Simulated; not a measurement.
# How Rh (Rhodium, Fm-3m) expands on warming

Aim: the lattice, expansion, heat capacity and bulk modulus of Rhodium as it warms.

Calculated with an electronic-structure code; DFT PBEsol, scalar-relativistic, plane waves, PAW.

The database entry behind the starting cell differs from later determinations by our own check (an axis about 0.2 % short against later determinations), so it need not match the best structure at ambient conditions.

## 1. Starting point

The structure is cubic, space group Fm-3m (No. 225). The conventional cell has a = 3.796 Å, b = 3.796 Å, c = 3.796 Å, α = 90.00°, β = 90.00°, γ = 90.00°. Rh has 12 Rh at 2.68 Å nearest.

## 2. A first coarse run

A cheap single point shows whether the cell is a metal or an insulator and how far it is from rest; that sets the k-mesh and the occupations of what follows.

The input, input.yaml:

```yaml
crystal:
  lattice:
    - [0.0, 1.89785, 1.89785]
    - [1.89785, 0.0, 1.89785]
    - [1.89785, 1.89785, 0.0]
  atoms:
    - { symbol: Rh, position: [0.0, 0.0, 0.0] }
kpoints:
  mp_grid: { grid: [8, 8, 8] }
hamiltonian:
  xc: pbesol
scf:
  occupations: { method: gaussian, width: 0.1 }
  lower_state_search: "off"
output:
  forces: true
  stress: true
  eigenvalues: true
```

Launch:

```sh
dft run input.yaml --threads 8 --pin off --max-ram 16384MiB --backend cpu --events-out ev --progress --plain --runs-dir out
```

Numbers of over 12 decimals in the logs are rounded to 6 here.

Log:

```text
Engine: dft, aarch64-unknown-linux-gnu
Pseudopotentials: kind: paw
Pseudopotential: Rh, paw, valence charge 17, recommended cutoff 420 eV (normal), Rh.paw
Functional definition: PBEsol
  exchange = pbesol_x
  correlation = pbesol_c
Crystal: 1 atoms, lattice volume = 13.671 Å³
Basis set: ecut = 420 eV, 283 PW (Γ), exchange–correlation on 36×36×36 points (8 copies of the dense FFT grid, shifted against one another)
Bands: 13, of which v1, the nominal top of the filled ones, is band 9 counted from 1 (8 counted from 0)
Symmetry: 48 space group operations
Space group: Fm-3m (ITA 225), of the structure as read, at distance tolerance 2.4e-5 Å
k-points: 29 of 512
Non-local potential: Rh, projectors of the file, l = 0: 3, l = 1: 2, l = 2: 2, l = 3: 1
PAW form: soft (Blöchl's): semilocal exchange-correlation on the pseudo side does not see the compensation charge
PAW frozen core: Rh, regenerated for the run's functional, and the local potential with it (the file was generated under x = pbe(κ = 0.804, μ = 0.219515), c = pbe(β = 0.066725))
PAW one-centre angular grid: Rh, 590 points (default); XC on 64 Gauss nodes
Initial density: superposition of atomic densities (neutral atoms: chi_scale 0, normalization atom), corrected by the library's trained network
Initial wavefunctions: pseudopotential atomic-orbital guess
Functional: x = pbesol(κ = 0.804, μ = 0.123457), c = pbesol(β = 0.046)
SCF iter   1: F=—  HF=-6338.714618 eV  |F-HF|=—  |Δ(HF+E_count)|=         —  Δρ=8.70e-3  dr2=5.36e-3  ethr=1.77e-3  ⟨swp⟩=4.9  Hψ=2050  notcnv=0
preconditioner: auto → none  [metal: Δε(μ)=0.096 eV  Ē_g=14.052 eV  σ=0.100 eV  W_gap=0.48  n_scr=0 (ndim 8)  ℏωp=30.1 eV  f_vac=0.000  D(μ)=1.91/eV (n_scr^D=26)]
SCF iter   2: F=—  HF=-6338.713224 eV  |F-HF|=—  |Δ(HF+E_count)|=   1.39e-3  Δρ=3.45e-3  dr2=5.62e-4  ethr=3.15e-5  ⟨swp⟩=2.6  Hψ=821  notcnv=0
SCF iter   3: F=—  HF=-6338.713092 eV  |F-HF|=—  |Δ(HF+E_count)|=   1.32e-4  Δρ=1.78e-3  dr2=5.33e-5  ethr=3.31e-6  ⟨swp⟩=2.5  Hψ=555  notcnv=0
SCF iter   4: F=—  HF=-6338.713089 eV  |F-HF|=—  |Δ(HF+E_count)|=   2.68e-6  Δρ=1.11e-4  dr2=3.86e-7  ethr=3.14e-7  ⟨swp⟩=1.3  Hψ=441  notcnv=0
iter 5 did not close the SCF: its close was put off for the readings that it lacked (scf_convergence_deferred on its scf_iter line)
SCF iter   5: F=-6338.713089 eV  HF=-6338.713089 eV  |F-HF|=2.20e-9  |Δ(HF+E_count)|=   1.52e-7  Δρ=1.34e-5  dr2=8.00e-9  ethr=2.27e-9  ⟨swp⟩=2.2  Hψ=581  notcnv=0
SCF iter   6: F=-6338.713089 eV  HF=-6338.713089 eV  |F-HF|=2.09e-11  |Δ(HF+E_count)|=  9.32e-10  Δρ=2.07e-6  dr2=1.58e-10  ethr=4.70e-11  ⟨swp⟩=2.0  Hψ=1287  notcnv=0
SCF 1 converged in 6 iterations: F = -6338.713089 eV  dr2 = 1.58e-10
  greatest PAW one-centre occupation: 1.000 electrons in one spin orbital (limit 2), on the Rh atom at site 0 (counted from 0), in its partial waves of l = 0
SCF converged after 6 iterations
Free energy (F): -6338.713089 eV
Harris-Foulkes:  -6338.713089 eV  (|F-HF|=2.09e-11)
Internal energy: -6338.703308 eV  (E = F + TS)
E sigma→0 (E₀):  -6338.708199 eV
Entropy (-TS):   -0.009782 eV (-9.782 meV/atom)
Fermi energy:    22.445646 eV
--- Per-component energies (eV) ---
  E_band       = -84.662860
  E_kinetic    = 573.505855
  E_local      = -1557.255489  (includes V_loc(G=0)·N_el)
  E_nonlocal   = 356.515259
  E_hartree    = 546.183821
  E_xc         = -220.665109
  E_vxc        = -278.036212  (∫ρ·V_xc dr)
  E_paw        = -3523.908444  (= ΣΔE_a)
  E_vpaw       = -271.761207  (= ΣTr[D̂ρ^β])
  E_aug_tail   = 0.000800  (compensation charges beyond the density's cutoff)
  E_ewald      = -2513.356200
  E_core_change = 0.276200  (= ΣΔE_core)
  E_smearing   = -0.009782  (= −TS)
  E_closure    = -0.000000  (closes the sum)
  Σ components = -6338.713089   (vs F -6338.713089, Δ=0.00e0)
--- Forces (eV/Å), atoms counted from 1 ---
  atom   1  Rh     0.00000000     0.00000000     0.00000000
  max |Σ_I F_I| component: 4.93e-32 eV/Å
--- Stress (GPa, compression-positive) ---
       -2.671426       0.000000       0.000000
       -0.000000      -2.671426      -0.000000
       -0.000000      -0.000000      -2.671426
  P = ⅓ Tr σ = -2.6714 GPa (-26.714 kbar)
--- Band table (eV; the first three rows and the last of 29) ---
  k-point 0: bands = [... 5 lower, 19.2978, 19.2978, 19.2978, 21.4418, 21.4418, 38.1225, 43.4894, 43.4894]
  k-point 1: bands = [... 5 lower, 19.0590, 19.5164, 19.5164, 21.3399, 21.3399, 38.9439, 41.0632, 44.3863]
  k-point 2: bands = [... 5 lower, 19.1485, 19.6696, 19.6696, 21.6010, 21.6010, 37.4161, 39.7371, 46.5478]
  k-point 28: bands = [... 5 lower, 18.5554, 18.5554, 21.2162, 23.4380, 32.0125, 32.0125, 33.6086, 35.0940]
```

Wall time 0.29 s (8 threads of Arm Neoverse V1, shared host); peak memory 0.25 GiB; 0.78 s of CPU time.

In the SCF lines HF is the Harris–Foulkes energy and dr2 the Hartree energy of the density residual, in eV; the loop may stop once dr2 is under the threshold and the program's other checks hold. Hψ counts applications of the Hamiltonian.

Numbers from this step:

```
pressure          : -2.671 GPa
volume per atom   : 13.67 Å³/atom
gap on the k-mesh : 0 eV
```

The start is under -2.7 GPa at this level and looks like a metal on this mesh.

## 3. Finding the static equilibrium

The vibrations must be taken about the equilibrium of this functional, not about the starting cell, so the structure is relaxed.

input.yaml, the sections that differ from step 2:

```yaml
kpoints:
  mp_grid: { grid: [18, 18, 18] }
output:
  forces: true
  stress: true
  eigenvalues: true
  write_density: true
  write_potential: true
  elf: true
  volumetric_format: npy
relax:
  adjacent_minimum: "off"
  f_tol: 0.005
  max_steps: 80
  cell: { stress_tol: 0.05 }
# crystal, hamiltonian, scf: as in step 2
```

Log:

```text
[...]
Crystal: 1 atoms, lattice volume = 13.671 Å³
Basis set: ecut = 420 eV, 283 PW (Γ), exchange–correlation on 36×36×36 points (8 copies of the dense FFT grid, shifted against one another)
Bands: 13, of which v1, the nominal top of the filled ones, is band 9 counted from 1 (8 counted from 0)
Symmetry: 48 space group operations
[...]
k-points: 195 of 5832
[...]
SCF iter   1: F=—  HF=-6338.750696 eV  |F-HF|=—  |Δ(HF+E_count)|=         —  Δρ=9.90e-3  dr2=1.10e-2  ethr=1.77e-3  ⟨swp⟩=4.9  Hψ=13968  notcnv=0
[...]
SCF iter   6: F=-6338.747256 eV  HF=-6338.747256 eV  |F-HF|=1.44e-10  |Δ(HF+E_count)|=  2.07e-10  Δρ=4.84e-6  dr2=5.49e-10  ethr=7.71e-11  ⟨swp⟩=5.9  Hψ=13820  notcnv=0
SCF 1 converged in 6 iterations: F = -6338.747256 eV  dr2 = 5.49e-10
[...]
relax step   1: F+E_penalty+E_count = -6338.74725639 eV  Δ(F+E_penalty+E_count) = +0.000e0 eV  max|allowed force component| = 0.000e0 eV/Å  Δτ_max = 0.0000 Å  P = -3.566 GPa  Ω = 13.671 Å³  (6 SCF iters, dr2 threshold 1.00e-7 eV, accepted)
Crystal: 1 atoms, lattice volume = 13.362 Å³
Basis set: ecut = 420 eV, 259 PW (Γ), exchange–correlation on 36×36×36 points (8 copies of the dense FFT grid, shifted against one another)
[...]
iter 1 solved again at ethr=3.90e-6 eV; its pass at ethr=3.10e-3 eV (dr2=6.64e-4 eV) is discarded
[...]
SCF iter   4: F=-6338.747978 eV  HF=-6338.747978 eV  |F-HF|=5.18e-8  |Δ(HF+E_count)|=   1.67e-6  Δρ=4.32e-5  dr2=5.61e-8  ethr=5.88e-10  ⟨swp⟩=6.7  Hψ=14290  notcnv=0
SCF 2 converged in 4 iterations: F = -6338.747978 eV  dr2 = 5.61e-8
relax step   2: F+E_penalty+E_count = -6338.74797766 eV  Δ(F+E_penalty+E_count) = -7.213e-4 eV  max|allowed force component| = 0.000e0 eV/Å  Δτ_max = 0.0000 Å  P = +3.167 GPa  Ω = 13.362 Å³  energy of the carried Pulay correction = +1.837e-4 eV  (4 SCF iters, dr2 threshold 1.00e-7 eV, accepted)
Crystal: 1 atoms, lattice volume = 13.506 Å³
[...]
SCF iter   4: F=-6338.749261 eV  HF=-6338.749261 eV  |F-HF|=9.65e-9  |Δ(HF+E_count)|=   2.79e-7  Δρ=1.88e-5  dr2=1.07e-8  ethr=5.88e-10  ⟨swp⟩=6.0  Hψ=13483  notcnv=0
SCF 3 converged in 4 iterations: F = -6338.749261 eV  dr2 = 1.07e-8
relax step   3: F+E_penalty+E_count = -6338.74926071 eV  Δ(F+E_penalty+E_count) = -1.283e-3 eV  max|allowed force component| = 0.000e0 eV/Å  Δτ_max = 0.0000 Å  P = -0.079 GPa  Ω = 13.506 Å³  energy of the carried Pulay correction = +9.783e-5 eV  (4 SCF iters, dr2 threshold 1.00e-7 eV, accepted)
[...]
relax step   4: F+E_penalty+E_count = -6338.74926371 eV  Δ(F+E_penalty+E_count) = -2.993e-6 eV  max|allowed force component| = 0.000e0 eV/Å  Δτ_max = 0.0000 Å  P = -0.002 GPa  Ω = 13.502 Å³  energy of the carried Pulay correction = +9.994e-5 eV  (2 SCF iters, dr2 threshold 1.57e-8 eV, accepted)
[...]
SCF iter   5: F=-6338.749167 eV  HF=-6338.749167 eV  |F-HF|=9.09e-13  |Δ(HF+E_count)|=  9.46e-11  Δρ=4.35e-7  dr2=2.75e-12  ethr=1.00e-12  ⟨swp⟩=4.0  Hψ=10253  notcnv=0
SCF 5 converged in 5 iterations: F = -6338.749167 eV  dr2 = 2.75e-12
relax step   5: F+E_penalty+E_count = -6338.74916711 eV  Δ(F+E_penalty+E_count) = +9.659e-5 eV  max|allowed force component| = 0.000e0 eV/Å  Δτ_max = 0.0000 Å  P = -0.001 GPa  Ω = 13.502 Å³  stress off target by 6.56e-4 GPa  SCF on the basis re-selected at this cell (its energy is not comparable with the rows above)  (5 SCF iters)
basis re-selected at this cell: Δ(F+E_penalty+E_count) = +9.659e-5 eV, ΔP = +0.001 GPa vs the last step (what re-selecting the basis moved, of the pressure what is left beyond the Pulay correction that the steps carried, after the strain that the cell walked since its last selection, with what the two solves' SCF thresholds leave and, on support functions, any second-order correction that the steps lacked; it is no measure of the basis error at this ecutwfc). This SCF's stress stands 6.56e-4 GPa from its target on what of the cell is left free (relax.cell.stress_tol is 5.00e-2 GPa) and its largest allowed force component is 0.00e0 eV/Å (relax.f_tol is 5.00e-3 eV/Å): [rest of the remark cut]
SCF converged after 5 iterations
Free energy (F): -6338.749167 eV
[...]
Internal energy: -6338.742575 eV  (E = F + TS)
E sigma→0 (E₀):  -6338.745871 eV
Entropy (-TS):   -0.006592 eV (-6.592 meV/atom)
Fermi energy:    22.775356 eV
[...]
--- Stress (GPa, compression-positive) ---
       -0.000656      -0.000000      -0.000000
       -0.000000      -0.000656      -0.000000
       -0.000000      -0.000000      -0.000656
  P = ⅓ Tr σ = -0.0007 GPa (-0.007 kbar)
--- Band table (eV; the first three rows and the last of 195) ---
  k-point 0: bands = [... 5 lower, 19.5773, 19.5773, 19.5773, 21.7500, 21.7500, 38.4790, 43.9014, 43.9014]
  k-point 1: bands = [... 5 lower, 19.5197, 19.6279, 19.6279, 21.7212, 21.7212, 38.6648, 43.2446, 44.0857]
  k-point 2: bands = [... 5 lower, 19.3755, 19.7602, 19.7602, 21.6589, 21.6589, 39.1653, 41.8556, 44.6270]
  k-point 194: bands = [... 5 lower, 18.3784, 19.3257, 21.5917, 23.7941, 31.6916, 33.1802, 34.1040, 35.5675]
--- Relaxed structure (4 steps of the walk, 4 accepted, 1 SCFs on fresh bases) ---
  F+E_penalty+E_count = -6338.74916711 eV   max|allowed force component| = 0.000e0 eV/Å   (the final SCF, on the basis selected at the relaxed cell)
  cell:  # Å, volume = 13.5023 Å³
    - [0, 1.889990, 1.889990]
    - [1.889990, 0, 1.889990]
    - [1.889990, 1.889990, 0]
  atoms:
    - { symbol: Rh, position: [0.0, 0.0, 0.0] }
```

Run time: 2.1 s. Hardware: 8 threads; peak memory 0.33 GiB; 12 s of CPU time.

Step by step:

```csv
step,energy less that of the first step (eV),largest force component (eV/Å),pressure (GPa),volume (Å³)
1,0.0000,0.0000,-3.57,13.67
2,-0.0007,0.0000,3.17,13.36
3,-0.0020,0.0000,-0.08,13.51
4,-0.0020,0.0000,0.00,13.50
5*,-0.0019,0.0000,0.00,13.50
```

Relaxation steps marked * repeat the geometry before them on a plane-wave basis chosen anew for their cell, so energy and pressure can jump there.

| conventional cell, symmetrised | before | after | change |
| --- | --- | --- | --- |
| a (Å) | 3.796 | 3.780 | -0.4 % |
| b (Å) | 3.796 | 3.780 | -0.4 % |
| c (Å) | 3.796 | 3.780 | -0.4 % |
| volume (Å³/atom) | 13.67 | 13.50 | -1.2 % |

The relaxed structure:

```xyz
1
Lattice="0.0000 1.8900 1.8900 1.8900 0.0000 1.8900 1.8900 1.8900 0.0000" Properties=species:S:1:pos:R:3 pbc="T T T"
Rh    0.0000    0.0000    0.0000
```

Numbers from this step:

- pressure: -6.56e-4 GPa
- volume per atom: 13.50 Å³/atom

ELF in the ac plane of the conventional cell at fractional y = 0.000, with atoms of Rh within 0.2 Å of it. It is the smooth field of the valence electrons, not physical close to the nuclei.

Ten even steps from '_' (0.19) to '@' (0.77), each cell a mean:
```
@@@@##--____________..++%%@@
%%##==..____________..--**%%
++==::....__________....--++
....__......----::..........
________::==####**--..______
______..==##@@@@%%**::______
______..++%%@@@@@@##--______
______..++%%@@@@@@##--______
______..--**%%%%##==..______
______....--++++==::....____
--::..............__......--
##**--..______________::==##
@@%%**::____________..==##@@
@@@@##--____________..++%%@@
```
Columns run along a (3.8 Å), rows up along c (3.8 Å), edges of the conventional cell, whose origin can differ from the input's. Atoms in or near the plane, at fractional coordinates: Rh at (0.00, 0.00), Rh at (0.50, 0.50).

Electrostatic potential energy in the ac plane of the conventional cell at fractional y = 0.000, with atoms of Rh within 0.2 Å of it. With pseudopotentials it is smooth inside the atoms' cores, unlike the true potential.

Ten even steps from '0' (-73 eV) to '9' (26 eV), each cell a mean:
```
01379999998620
23589999999742
56899999999876
89999877789998
99998533468999
99996310147999
99985200037999
99986200137999
99997422358999
99998765689999
77899988999987
34689999999853
01479999999631
00379999998520
```
Columns run along a (3.8 Å; values clipped at the 3rd and 97th percentile), rows up along c (3.8 Å), edges of the conventional cell, whose origin can differ from the input's. Atoms in or near the plane, at fractional coordinates: Rh at (0.00, 0.00), Rh at (0.50, 0.50).

Valence density in the ac plane of the conventional cell at fractional y = 0.000, with atoms of Rh within 0.2 Å of it. It is the smooth field of the valence electrons, not physical close to the nuclei.

Ten even steps from '0' (0 e/Å³) to '9' (14 e/Å³), each cell a mean:
```
86300000000147
53100000000024
11000000000001
00000000000000
00000133210000
00001367520000
00001589730000
00001478630000
00000245310000
00000011100000
00000000000000
32100000000013
75200000000136
97300000000158
```
Columns run along a (3.8 Å), rows up along c (3.8 Å), edges of the conventional cell, whose origin can differ from the input's. Atoms in or near the plane, at fractional coordinates: Rh at (0.00, 0.00), Rh at (0.50, 0.50).

The relaxation ends with a pressure of 0.00 GPa.

## 4. Tight relaxation

The relaxation is repeated with tighter thresholds on force and stress, since phonons are sensitive to what is left; a change of mesh or smearing in the input moves the cell too.

The input, input.yaml:

```yaml
crystal:
  lattice:
    - [0.0, 1.8899900497, 1.8899900497]
    - [1.8899900497, 0.0, 1.8899900497]
    - [1.8899900497, 1.8899900497, 0.0]
  atoms:
    - { symbol: Rh, position: [0.0, 0.0, 0.0] }
kpoints:
  mp_grid: { grid: [20, 20, 20] }
hamiltonian:
  xc: pbesol
scf:
  occupations: { method: methfessel_paxton, width: 0.2 }
  lower_state_search: "off"
output:
  forces: true
  stress: true
  eigenvalues: true
relax:
  adjacent_minimum: "off"
  f_tol: 0.001
  max_steps: 60
  cell: { stress_tol: 0.01 }
```

Log:

```text
[...]
Crystal: 1 atoms, lattice volume = 13.502 Å³
Basis set: ecut = 420 eV, 259 PW (Γ), exchange–correlation on 36×36×36 points (8 copies of the dense FFT grid, shifted against one another)
Bands: 13, of which v1, the nominal top of the filled ones, is band 9 counted from 1 (8 counted from 0)
Symmetry: 48 space group operations
[...]
k-points: 256 of 8000
[...]
k-point 2: bands = [... 5 lower, 19.4180, 19.7399, 19.7399, 21.6840, 21.6840, 39.0550, 42.1679, 44.5035]
  k-point 255: bands = [... 5 lower, 18.8388, 18.8388, 21.5313, 23.8075, 32.4716, 32.4716, 34.0923, 35.5703]
--- Relaxed structure (3 steps of the walk, 3 accepted, 1 SCFs on fresh bases) ---
[...]
cell:  # Å, volume = 13.4982 Å³
    - [0, 1.889798, 1.889798]
    - [1.889798, 0, 1.889798]
    - [1.889798, 1.889798, 0]
  atoms:
    - { symbol: Rh, position: [0.0, 0.0, 0.0] }
[key lines of the parts left out:]
SCF converged after 4 iterations
Free energy (F): -6338.746278 eV
Fermi energy:    22.779385 eV
P = ⅓ Tr σ = 0.0001 GPa (0.001 kbar)
```

Wall time 1.9 s (8 threads); peak memory 0.34 GiB; 11 s of CPU time.

Little changed from the start: no atom moved by 0.005 Å and no cell edge by 0.1 %.

This step gave:

```
pressure : 8.60e-5 GPa
```

The residual pressure is 8.6e-5 GPa, small enough for phonons.

(Part 1 of 4 ends here.)

[Logs are printed without paths, hosts, clocks, repeated set-up lines and the standing remarks that a program may print on its own settings, such as how far it seeks lower states.]

[Hosts, paths, dates, database ids (printed as entryN), source tags and the programs' standing remarks are cut or masked in the printed files.]

[A step with changed settings may run another functional than the one named; its input shows which.]
